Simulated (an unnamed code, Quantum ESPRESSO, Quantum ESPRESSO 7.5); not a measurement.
# W2NOS MXene, 1 layer against a metal electrode

Wanted: the capacitance of W2NOS MXene, 1 layer by the effective screening medium.

Program: Quantum ESPRESSO 7.5. Level of theory: plane-wave DFT, PBE, GBRV ultrasoft pseudopotentials (geometry by the unnamed code with PAW datasets; geometry under PBE). Results are calculated unless marked as measured.

### 1. The structure

The cell holds 5 atoms: 1 S, 2 W, 1 N and 1 O. Its edges and angles: a = 3.054 Å, b = 3.054 Å, c = 21.367 Å, α = 90.0°, β = 90.0°, γ = 120.0°. It derives from W2NOS. Vacuum lies along c.

As a file:

```cif
data_structure
_symmetry_space_group_name_H-M 'P 1'
_symmetry_Int_Tables_number 1
_cell_length_a 3.0539
_cell_length_b 3.0539
_cell_length_c 21.3671
_cell_angle_alpha 90.000
_cell_angle_beta 90.000
_cell_angle_gamma 120.000
_cell_volume 172.58
loop_
_atom_site_label
_atom_site_type_symbol
_atom_site_fract_x
_atom_site_fract_y
_atom_site_fract_z
_atom_site_occupancy
S1 S 0.33333 0.66667 0.37441 1
W2 W 0.66667 0.33333 0.45788 1
N3 N 0.00000 0.00000 0.51428 1
W4 W 0.33333 0.66667 0.57067 1
O5 O 0.66667 0.33333 0.62559 1
```

This run has no spin polarisation although its electron count is odd. A spin-polarised state was not tried and may lie lower.

### 2. Relaxation with the unnamed code

The geometry comes first, from a plane-wave PAW code, so that the later runs on this slab share one structure.

input.yaml reads:

```yaml
crystal:
  lattice:
    - [3.053908, 0.0, 0.0]
    - [-1.526954, 2.6447619088, 0.0]
    - [0.0, 0.0, 21.3671113725]
  atoms:
    - { symbol: S, position: [0.3333333333, 0.6666666667, 0.374407184] }
    - { symbol: W, position: [0.6666666667, 0.3333333333, 0.4578819263] }
    - { symbol: "N", position: [0.0, 0.0, 0.5142765747] }
    - { symbol: W, position: [0.3333333333, 0.6666666667, 0.5706712232] }
    - { symbol: O, position: [0.6666666667, 0.3333333333, 0.625592816] }
kpoints:
  mp_grid: { grid: [12, 12, 1] }
hamiltonian:
  xc: pbe
scf:
  occupations: { method: fermi_dirac, width: 0.05 }
  convergence: { dr2_threshold: 1.0e-08 }
efield:
  axis: 3
  dipole_correction: true
  ramp_position: 0.97
  ramp_width: 0.04
relax:
  f_tol: 0.01
  cell: { fix: [c, alpha, beta] }
output:
  write_potential: true
  write_density: true
  volumetric_format: npy
```

Command:

```
$ dft run input.yaml --threads 4 --pin off --max-ram 8192MiB --backend cpu --events-out ev --progress --plain --runs-dir out
```

Numbers of over 12 decimals in the logs are rounded to 6 here.

The log of the run:

```text
Warning: relax.cell: scf.convergence.dr2_threshold = 1e-8 eV is looser than the 5e-10 eV advised for a relaxation that steers and ends on the stress (1e-10 eV for each atom of the cell: 5). What an SCF threshold leaves in a stress goes as its square root, and in the free energy as the threshold itself, and one threshold admits the most on a small cell: [figures from the program's tests cut] Set scf.convergence.dr2_threshold to 5e-10 eV or tighter. The threshold is an SCF's pass mark: one that does not reach it within its budget of iterations ends unconverged, or closes short of it on a stop that the run arms, and scf.convergence.dr2_threshold's page says what that costs each kind of run
Engine: dft, aarch64-unknown-linux-gnu
Pseudopotentials: kind: paw
Pseudopotential: S, paw, valence charge 6, recommended cutoff 420 eV (normal), S.paw
Pseudopotential: W, paw, valence charge 14, recommended cutoff 420 eV (normal), W.paw
Pseudopotential: N, paw, valence charge 5, recommended cutoff 420 eV (normal), N.paw
Pseudopotential: O, paw, valence charge 6, recommended cutoff 420 eV (normal), O.paw
Functional definition: PBE
  parameter kappa = 0.804
  parameter beta = 0.066725
  exchange = pbe_x(kappa = kappa, mu = beta*pi^2/3)
  correlation = pbe_c(beta = beta)
Crystal: 5 atoms, lattice volume = 172.579 Å³
Basis set: ecut = 420 eV, 3335 PW (Γ), exchange–correlation on 48×48×288 points (8 copies of the dense FFT grid, shifted against one another)
Bands: 28, of which v1, the nominal top of the filled ones, is band 23 counted from 1 (22 counted from 0)
Symmetry: 6 space group operations
Space group: P3m1 (ITA 156), of the structure as read, at distance tolerance 5.6e-5 Å
k-points: 19 of 144 (time reversal used)
Non-local potential: S, projectors of the file, l = 0: 2, l = 1: 2, l = 2: 2
Non-local potential: W, projectors of the file, l = 0: 3, l = 1: 2, l = 2: 2, l = 3: 1
Non-local potential: N, projectors of the file, l = 0: 2, l = 1: 2, l = 2: 1
Non-local potential: O, projectors of the file, l = 0: 2, l = 1: 2, l = 2: 1
PAW form: soft (Blöchl's): semilocal exchange-correlation on the pseudo side does not see the compensation charge
PAW one-centre angular grid: S, 110 points (default); XC on 64 Gauss nodes
PAW one-centre angular grid: W, 590 points (default); XC on 64 Gauss nodes
PAW one-centre angular grid: N, 110 points (default); XC on 64 Gauss nodes
PAW one-centre angular grid: O, 110 points (default); XC on 64 Gauss nodes
Initial density: superposition of atomic densities (neutral atoms: chi_scale 0, normalization atom), corrected by the library's trained network
Initial wavefunctions: pseudopotential atomic-orbital guess
Functional: x = pbe(κ = 0.804, μ = 0.219515), c = pbe(β = 0.066725)
SCF iter   1: F=—  HF=-22622.764318 eV  |F-HF|=—  |Δ(HF+E_count)|=         —  Δρ=4.28e-3  dr2=1.58e-1  ethr=1.77e-3  p=-0.044 e·Å  D=-4.62e-2 V/Å  ΔV_dip=0.99 eV  dr2_dipole=3.38e-2  V_vac-E_F(+/−)=6.07/5.09 eV  ⟨swp⟩=9.8  Hψ=3271  notcnv=0
efield: sawtooth ramp at fractional position 0.9700 (set: `efield.ramp_position`, or a place that a band, a saddle search or an elastic batch's reference lends), width 0.0400; the density the first Hamiltonian is built on has a dipole p = -0.044 e·Å; the dipole correction subtracts the counter field D = -4.62e-2 V/Å, which shifts the + side's vacuum level by +0.99 eV against the − side's; the planar-averaged density in the ramp window peaks in size at 1.8e-5 e/Å³
preconditioner: auto → LDOS  [metal: Δε(μ)=0.050 eV  Ē_g=9.156 eV  σ=0.050 eV  W_gap=0.24  n_scr=14 (ndim 8)  ℏωp=15.2 eV  f_vac=0.613  D(μ)=4.01/eV (n_scr^D=12)  β→1.0]
SCF iter   2: F=—  HF=-22622.759405 eV  |F-HF|=—  |Δ(HF+E_count)|=   4.91e-3  Δρ=2.31e-3  dr2=1.33e-2  ethr=3.51e-4  p=-0.048 e·Å  D=-5.03e-2 V/Å  ΔV_dip=1.08 eV  dr2_dipole=1.13e-5  V_vac-E_F(+/−)=5.82/4.74 eV  ⟨swp⟩=2.8  Hψ=1044  notcnv=0
SCF iter   3: F=—  HF=-22622.756737 eV  |F-HF|=—  |Δ(HF+E_count)|=   2.67e-3  Δρ=7.08e-4  dr2=2.46e-3  ethr=2.97e-5  p=-0.044 e·Å  D=-4.66e-2 V/Å  ΔV_dip=1.00 eV  dr2_dipole=2.35e-4  V_vac-E_F(+/−)=5.77/4.77 eV  ⟨swp⟩=3.2  Hψ=1214  notcnv=0
SCF iter   4: F=—  HF=-22622.756445 eV  |F-HF|=—  |Δ(HF+E_count)|=   2.92e-4  Δρ=2.01e-4  dr2=4.55e-4  ethr=5.46e-6  p=-0.046 e·Å  D=-4.78e-2 V/Å  ΔV_dip=1.02 eV  dr2_dipole=1.22e-4  V_vac-E_F(+/−)=5.77/4.75 eV  ⟨swp⟩=2.9  Hψ=985  notcnv=0
SCF iter   5: F=—  HF=-22622.756440 eV  |F-HF|=—  |Δ(HF+E_count)|=   4.99e-6  Δρ=7.07e-5  dr2=2.99e-5  ethr=1.01e-6  p=-0.045 e·Å  D=-4.75e-2 V/Å  ΔV_dip=1.02 eV  dr2_dipole=2.74e-6  V_vac-E_F(+/−)=5.77/4.75 eV  ⟨swp⟩=1.1  Hψ=554  notcnv=0
SCF iter   6: F=—  HF=-22622.756423 eV  |F-HF|=—  |Δ(HF+E_count)|=   1.74e-5  Δρ=2.55e-5  dr2=3.00e-6  ethr=6.65e-8  p=-0.045 e·Å  D=-4.76e-2 V/Å  ΔV_dip=1.02 eV  dr2_dipole=3.44e-7  V_vac-E_F(+/−)=5.77/4.75 eV  ⟨swp⟩=2.2  Hψ=833  notcnv=0
SCF iter   7: F=—  HF=-22622.756558 eV  |F-HF|=—  |Δ(HF+E_count)|=   1.36e-4  Δρ=7.00e-6  dr2=9.43e-8  ethr=6.67e-9  p=-0.045 e·Å  D=-4.76e-2 V/Å  ΔV_dip=1.02 eV  dr2_dipole=4.86e-9  V_vac-E_F(+/−)=5.77/4.75 eV  ⟨swp⟩=2.3  Hψ=776  notcnv=0
SCF iter   8: F=—  HF=-22622.756558 eV  |F-HF|=—  |Δ(HF+E_count)|=   2.23e-7  Δρ=1.99e-6  dr2=1.22e-8  ethr=2.22e-11  p=-0.045 e·Å  D=-4.76e-2 V/Å  ΔV_dip=1.02 eV  dr2_dipole=1.60e-9  V_vac-E_F(+/−)=5.77/4.75 eV  ⟨swp⟩=13.1  Hψ=4854  notcnv=0
SCF iter   9: F=-22622.756558 eV  HF=-22622.756558 eV  |F-HF|=1.12e-9  |Δ(HF+E_count)|=   5.90e-8  Δρ=5.22e-7  dr2=5.59e-10  ethr=2.22e-11  p=-0.045 e·Å  D=-4.76e-2 V/Å  ΔV_dip=1.02 eV  dr2_dipole=2.55e-11  V_vac-E_F(+/−)=5.77/4.75 eV  ⟨swp⟩=10.9  Hψ=3986  notcnv=0
SCF 1 converged in 9 iterations: F = -22622.756558 eV  dr2 = 5.59e-10
  greatest PAW one-centre occupation: 1.000 electrons in one spin orbital (limit 2), on the W atom at site 3 (counted from 0), in its partial waves of l = 0
relax step   1: F+E_penalty+E_count = -22622.75655846 eV  Δ(F+E_penalty+E_count) = +0.000e0 eV  max|allowed force component| = 3.074e0 eV/Å  Δτ_max = 0.0000 Å  P = -0.268 GPa  Ω = 172.579 Å³  fix = [c, alpha, beta]  reactions: c -1.831 GPa  (9 SCF iters, accepted)
Crystal: 5 atoms, lattice volume = 176.183 Å³
Basis set: ecut = 420 eV, 3407 PW (Γ), exchange–correlation on 48×48×288 points (8 copies of the dense FFT grid, shifted against one another)
Initial density: handed on by an earlier stage of this run
Initial wavefunctions: those handed on with the density
iter 1 solved again at ethr=3.20e-4 eV; its pass at ethr=3.10e-3 eV (dr2=1.44e-1 eV) is discarded
[...]
relax step   6: F+E_penalty+E_count = -22623.26332761 eV  Δ(F+E_penalty+E_count) = -6.542e-3 eV  max|allowed force component| = 8.176e-2 eV/Å  Δτ_max = 0.0482 Å  P = -0.490 GPa  Ω = 162.260 Å³  energy of the carried Pulay correction = +9.461e-3 eV  fix = [c, alpha, beta]  reactions: c -0.251 GPa  (7 SCF iters, accepted)
relax step   7: F+E_penalty+E_count = -22623.26652260 eV  Δ(F+E_penalty+E_count) = -3.195e-3 eV  max|allowed force component| = 5.008e-2 eV/Å  Δτ_max = 0.0119 Å  P = +0.405 GPa  Ω = 160.554 Å³  energy of the carried Pulay correction = +1.108e-2 eV  fix = [c, alpha, beta]  reactions: c +0.368 GPa  (6 SCF iters, accepted)
relax step   8: F+E_penalty+E_count = -22623.26689947 eV  Δ(F+E_penalty+E_count) = -3.769e-4 eV  max|allowed force component| = 9.213e-3 eV/Å  Δτ_max = 0.0046 Å  P = +0.018 GPa  Ω = 161.108 Å³  energy of the carried Pulay correction = +1.055e-2 eV  fix = [c, alpha, beta]  reactions: c +0.048 GPa  (6 SCF iters, accepted)
relax step   9: F+E_penalty+E_count = -22623.25992280 eV  Δ(F+E_penalty+E_count) = +6.977e-3 eV  max|allowed force component| = 9.000e-3 eV/Å  Δτ_max = 0.0000 Å  P = -0.059 GPa  Ω = 161.108 Å³  fix = [c, alpha, beta]  reactions: c -0.003 GPa  stress off target by 8.74e-2 GPa on what of the cell is left free  SCF on the basis re-selected at this cell (its energy is not comparable with the rows above)  (4 SCF iters)
relax step  10: F+E_penalty+E_count = -22623.26017566 eV  Δ(F+E_penalty+E_count) = -2.529e-4 eV  max|allowed force component| = 2.635e-3 eV/Å  Δτ_max = 0.0020 Å  P = +0.001 GPa  Ω = 160.896 Å³  energy of the carried Pulay correction = +1.960e-4 eV  fix = [c, alpha, beta]  reactions: c -0.003 GPa  (5 SCF iters, accepted)
iter 1 solved again at ethr=2.41e-7 eV; its pass at ethr=3.10e-3 eV (dr2=1.09e-4 eV) is discarded
SCF iter   1: F=—  HF=-22623.259916 eV  |F-HF|=—  |Δ(HF+E_count)|=         —  Δρ=6.30e-6  dr2=1.51e-8  ethr=2.41e-7  p=-0.046 e·Å  D=-5.14e-2 V/Å  ΔV_dip=1.10 eV  dr2_dipole=1.80e-10  V_vac-E_F(+/−)=6.06/4.96 eV  ⟨swp⟩=4.8  Hψ=4997  notcnv=0
efield: sawtooth ramp at fractional position 0.9700 (set: `efield.ramp_position`, or a place that a band, a saddle search or an elastic batch's reference lends), width 0.0400; the density the first Hamiltonian is built on has a dipole p = -0.046 e·Å; the dipole correction subtracts the counter field D = -5.14e-2 V/Å, which shifts the + side's vacuum level by +1.10 eV against the − side's; the planar-averaged density in the ramp window peaks in size at 1.3e-6 e/Å³
eigensolver tolerance schedule: the retry pair's looser diagonalisation over-reported the residual by 7185.41 of it (diagonalisation noise at 1.27 of the residual, at the tolerance the schedule requests for it); recorded, not acted on — ethr = c·dr2/N_el stays at c = 1.0e-1
preconditioner: auto → LDOS  [metal: Δε(μ)=0.011 eV  Ē_g=9.203 eV  σ=0.050 eV  W_gap=0.06  n_scr=14 (ndim 8)  ℏωp=15.8 eV  f_vac=0.596  D(μ)=1.93/eV (n_scr^D=10)  β→1.0]
SCF iter   2: F=—  HF=-22623.259954 eV  |F-HF|=—  |Δ(HF+E_count)|=   3.81e-5  Δρ=4.33e-6  dr2=3.26e-8  ethr=3.36e-11  p=-0.046 e·Å  D=-5.14e-2 V/Å  ΔV_dip=1.10 eV  dr2_dipole=3.05e-9  V_vac-E_F(+/−)=6.06/4.96 eV  ⟨swp⟩=5.2  Hψ=1927  notcnv=0
SCF iter   3: F=-22623.259954 eV  HF=-22623.259954 eV  |F-HF|=4.73e-11  |Δ(HF+E_count)|=   2.18e-9  Δρ=6.74e-7  dr2=9.77e-10  ethr=2.22e-11  p=-0.046 e·Å  D=-5.14e-2 V/Å  ΔV_dip=1.10 eV  dr2_dipole=2.82e-11  V_vac-E_F(+/−)=6.06/4.96 eV  ⟨swp⟩=13.1  Hψ=4778  notcnv=0
SCF 11 converged in 3 iterations: F = -22623.259954 eV  dr2 = 9.77e-10
relax step  11: F+E_penalty+E_count = -22623.25995395 eV  Δ(F+E_penalty+E_count) = +2.217e-4 eV  max|allowed force component| = 2.629e-3 eV/Å  Δτ_max = 0.0000 Å  P = +0.000 GPa  Ω = 160.896 Å³  fix = [c, alpha, beta]  reactions: c -0.004 GPa  stress off target by 1.93e-3 GPa on what of the cell is left free  SCF on the basis re-selected at this cell (its energy is not comparable with the rows above)  (3 SCF iters)
basis re-selected at this cell: Δ(F+E_penalty+E_count) = +2.217e-4 eV, ΔP = -0.001 GPa vs the last step (what re-selecting the basis moved, of the pressure what is left beyond the Pulay correction that the steps carried, after the strain that the cell walked since its last selection, with what the two solves' SCF thresholds leave and, on support functions, any second-order correction that the steps lacked; it is no m [...]
WARN: The output density's exchange-correlation potential varies sharply where the density is thin. Do not read a vacuum level from v_tot or v_xc, or from such a field of the output density. On a cell that repeats whose density bears no net charge and no dipole along the vacuum's axis use v_es (v_loc + v_h of the components); under efield.dipole_correction with no amplitude use v_es + v_field, which holds any externa [...]
SCF converged after 3 iterations
Free energy (F): -22623.259954 eV
Harris-Foulkes:  -22623.259954 eV  (|F-HF|=4.73e-11)
Internal energy: -22623.242607 eV  (E = F + TS)
E sigma→0 (E₀):  -22623.251280 eV
Entropy (-TS):   -0.017347 eV (-3.469 meV/atom)
Fermi energy:    2.911961 eV
Dipole field:    D = -0.051380 V/Å  (p = -0.045686 e·Å, saw-weighted, corrected)
Work function:   Φ+ = 6.0553 eV   Φ− = 4.9575 eV
Levels:          The Fermi level and band energies are counted from a zero that moves with the ramp; work functions are not
--- Per-component energies (eV) ---
  E_band       = -846.880190
  E_kinetic    = 1315.997443
  E_local      = -42885.495177  (includes V_loc(G=0)·N_el)
  E_nonlocal   = 123.062274
  E_hartree    = 20821.905952
  E_xc         = -765.003421
  E_vxc        = -735.891160  (∫ρ·V_xc dr)
  E_paw        = -18010.143696  (= ΣΔE_a)
  E_vpaw       = -309.339211  (= ΣTr[D̂ρ^β])
  E_aug_tail   = 0.002433  (compensation charges beyond the density's cutoff)
  E_efield     = 0.001174  (sawtooth field / dipole correction)
  E_vefield    = 0.969561  (∫n·V_field dr)
  E_ewald      = 16776.430411
  E_smearing   = -0.017347  (= −TS)
  E_closure    = -0.000000  (closes the sum)
  Σ components = -22623.259954   (vs F -22623.259954, Δ=0.00e0)
--- Forces (eV/Å), atoms counted from 1 ---
  atom   1  S      0.00000000     0.00000000    -0.00101659
  atom   2  W     -0.00000000     0.00000000     0.00262487
  atom   3  N      0.00000000     0.00000000    -0.00060095
  atom   4  W      0.00000000     0.00000000    -0.00032090
  atom   5  O     -0.00000000     0.00000000    -0.00070708
  max |Σ_I F_I| component: 2.07e-5 eV/Å
--- Stress (GPa, compression-positive) ---
        0.001926       0.000000       0.000000
        0.000000       0.001926       0.000000
        0.000000       0.000000      -0.003561
  P = ⅓ Tr σ = 0.0001 GPa (0.001 kbar)
--- Band table (eV; the first three rows and the last of 19) ---
  k-point 0: bands = [... 19 lower, 1.1640, 1.1640, 2.3002, 2.3002, 3.0610, 3.0610, 3.2630, 5.6505, ... 1 higher]
  k-point 1: bands = [... 19 lower, 0.9673, 1.0154, 2.3187, 2.5821, 2.9087, 3.1220, 3.3758, 5.4091, ... 1 higher]
  k-point 2: bands = [... 19 lower, 0.8126, 1.0239, 2.1331, 2.6697, 2.7882, 3.6500, 3.7284, 5.3524, ... 1 higher]
  k-point 18: bands = [... 19 lower, -1.2790, 2.5320, 2.9200, 3.8257, 3.8316, 3.8333, 4.8427, 5.9037, ... 1 higher]
--- Relaxed structure (9 steps of the walk, 9 accepted, 2 SCFs on fresh bases) ---
  F+E_penalty+E_count = -22623.25995395 eV   max|allowed force component| = 2.629e-3 eV/Å   (the final SCF, on the basis selected at the relaxed cell)
  cell:  # Å, volume = 160.8956 Å³
    - [2.948722, -3.892649326201943e-18, 0]
    - [-1.474361, 2.553669, 0]
    - [0, 0, 21.3671113725]
  atoms:
    - { symbol: S, position: [0.333333, 0.666667, 0.366362] }
    - { symbol: W, position: [0.666667, 0.333333, 0.444349] }
    - { symbol: N, position: [8.432901686873521e-19, 0, 0.517533] }
    - { symbol: W, position: [0.333333, 0.666667, 0.579597] }
    - { symbol: O, position: [0.666667, 0.333333, 0.634989] }
```

It took 48 s on 4 threads of Arm Neoverse N1, shared host; peak memory 0.51 GiB; 3 min of CPU time.

The steps of the relaxation:

```tsv
step	energy less that of the first step (eV)	largest force component (eV/Å)	pressure (GPa)	volume (Å³)
1	0.0000	3.0735	-0.27	172.58
2	-0.2388	0.9829	0.52	176.18
3	-0.3457	0.5465	-0.45	173.09
4	-0.4917	0.5474	0.45	162.31
5	-0.5002	0.2068	-0.45	160.28
6	-0.5068	0.0818	-0.49	162.26
7	-0.5100	0.0501	0.40	160.55
8	-0.5103	0.0092	0.02	161.11
9*	-0.5034	0.0090	-0.06	161.11
10	-0.5036	0.0026	0.00	160.90
11*	-0.5034	0.0026	0.00	160.90
```

Relaxation steps marked * repeat the geometry before them on a plane-wave basis chosen anew for their cell, so energy and pressure can jump there.

```tsv
cell as run	before	after	change
a (Å)	3.054	2.949	-3.4 %
b (Å)	3.054	2.949	-3.4 %
```

The atoms that moved most (Å, along periodic axes as changes of fractional coordinates times the final cell, across vacuum about the mean position):

```tsv
atom	dx	dy	dz	length
W2	0.000	0.000	-0.289	0.289
O5	0.000	0.000	0.201	0.201
W4	0.000	0.000	0.191	0.191
S1	0.000	0.000	-0.172	0.172
N3	0.000	0.000	0.070	0.070
```

Final coordinates:

```xyz
5
Lattice="2.9487 0.0000 0.0000 -1.4744 2.5537 0.0000 0.0000 0.0000 21.3671" Properties=species:S:1:pos:R:3
S     0.0000    1.7024    7.8281
W     1.4744    0.8512    9.4944
N     0.0000    0.0000   11.0582
W     0.0000    1.7024   12.3843
O     1.4744    0.8512   13.5679
```

This step gave:

| Item | Value |
| --- | --- |
| free energy | -22623.2600 eV |
| energy at zero smearing | -22623.2513 eV |
| smearing term TS | 0.01735 eV |
| Fermi energy | 2.912 eV |
| symmetry operations | 6 |
| work function of the upper face | 6.055 eV |
| work function of the lower face | 4.957 eV |
| dipole along the normal | -0.04569 e·Å |

(Continued in part 2 of 5.)

[Logs are printed without paths, hosts, clocks, repeated set-up lines and the standing remarks that a program may print on its own settings, such as how far it seeks lower states.]

[Hosts, paths, dates, database ids (printed as entryN), source tags and the programs' standing remarks are cut or masked in the printed files.]

[Maps of the electrostatic potential energy from the unnamed code leave out the sawtooth potential of an applied field or a dipole correction, so their vacuum need not be flat; planar profiles and work functions include it.]
